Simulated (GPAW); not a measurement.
Records of electronic-structure calculations.

Work function of 1T-IrSTe monolayer at several levels. The cell holds 3 atoms: 1 Te, 1 Ir and 1 S. Its edges and angles: a = 3.685 Å, b = 3.685 Å, c = 18.693 Å, α = 90.0°, β = 90.0°, γ = 120.0°. Vacuum lies along c. The calculation used GPAW, PAW setups; slab in vacuum (and 2 further levels or steps) in GPAW 26.7.0, with mode pw, cutoff 400 eV, PBE, k mesh (9, 9), fermi-dirac smearing, smearing width 0.05 eV, nbands 160, dipole on, probe 5.8 Å, vac 8 Å in one of its runs. The work function, upper and lower face is 5.357 and 4.571 eV and the dipole along the normal is -0.0513 e Å. It took 9 runs, 13 min in all on 1 thread of Arm Neoverse V1, shared host (the runs of this entry). With plane waves and PBE the work function is 5.36 eV on the upper face and 4.57 eV on the lower. The two faces differ by 0.79 eV, the step that the slab's dipole makes (e p/(ε0 A) gives 0.79 eV), so the dipole layer is needed. The relaxation of atoms and cell ran in a fully periodic cell without the dipole layer, so the atoms of this polar layer felt a small spurious field. The cell holds an odd number of electrons, so without spin polarisation it must come out metallic and without a moment, whatever its true state. The layer's cell and atoms come from the relaxation; spin-orbit coupling and temperature are left out.

[Hosts, paths, dates, database ids (printed as entryN), source tags and the programs' standing remarks are cut or masked in the printed files.]
